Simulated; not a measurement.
## Finding the fault: liquid Na2CO3 at 1140 K (114 atoms)

Program: an electronic-structure code. The cell: 19 C, 57 O and 38 Na.

The input, input.yaml:

```yaml
crystal:
  lattice:
    - [11.92881, 0.0, 0.0]
    - [0.0, 11.92881, 0.0]
    - [0.0, 0.0, 11.92881]
  atoms:
    - { symbol: C, position: [0.18662, 0.67392, 0.73686] }
    - { symbol: O, position: [0.19598, 0.60116, 0.81674] }
    - { symbol: O, position: [0.24582, 0.7636, 0.74325] }
    - { symbol: O, position: [0.14144, 0.64596, 0.6464] }
    - { symbol: C, position: [0.82954, 0.74789, 0.76781] }
    - { symbol: O, position: [0.91938, 0.73349, 0.81983] }
    - { symbol: O, position: [0.78698, 0.65177, 0.73981] }
    - { symbol: O, position: [0.76932, 0.84883, 0.77595] }
    - { symbol: C, position: [0.05594, 0.07303, 0.78591] }
    - { symbol: O, position: [0.06935, 0.1002, 0.89063] }
    - { symbol: O, position: [0.13346, 0.00503, 0.7478] }
    - { symbol: O, position: [0.95261, 0.07274, 0.74134] }
    - { symbol: C, position: [0.69548, 0.2214, 0.90626] }
    - { symbol: O, position: [0.67371, 0.23272, 0.01189] }
    - { symbol: O, position: [0.75478, 0.13693, 0.89583] }
    - { symbol: O, position: [0.62845, 0.23784, 0.82997] }
    - { symbol: C, position: [0.10449, 0.87643, 0.12053] }
    - { symbol: O, position: [0.20738, 0.91209, 0.12132] }
    [... 90 atom lines left out ...]
    - { symbol: Na, position: [0.10574, 0.1122, 0.09551] }
    - { symbol: Na, position: [0.12934, 0.42826, 0.69507] }
    - { symbol: Na, position: [0.58978, 0.07564, 0.03405] }
    - { symbol: Na, position: [0.3777, 0.01878, 0.12146] }
    - { symbol: Na, position: [0.32407, 0.55357, 0.65323] }
    - { symbol: Na, position: [0.29014, 0.21713, 0.40381] }
kpoints:
  mp_grid: { grid: [1, 1, 1] }
hamiltonian:
  xc: pbe
scf:
  occupations: { method: fixed }
  convergence: { dr2_threshold: -1.0e-06 }
  max_iter: 50
output:
  forces: true
```

The run is started by

```sh
$ dft run input.yaml --threads 8 --pin off --max-ram 15872MiB --backend cpu --events-out ev --progress --plain --runs-dir out
```

The log of the run:

```text
Error: invalid value for `scf.convergence.dr2_threshold`: must be finite and > 0; got -0.000001 eV
```

Wall time 0.03 s (8 threads of Intel Xeon Platinum 8488C (Sapphire Rapids), shared host); peak memory 0.042 GiB.

Q: Name the fault and the fix.

A threshold that can't be met: scf.convergence.dr2_threshold = -1e-06.

The fix is to take out scf.convergence.dr2_threshold.

The program refused it before any cycle.

[Logs are printed without paths, hosts, clocks, repeated set-up lines and the standing remarks that a program may print on its own settings, such as how far it seeks lower states.]

[Hosts, paths, dates, database ids (printed as entryN), source tags and the programs' standing remarks are cut or masked in the printed files.]
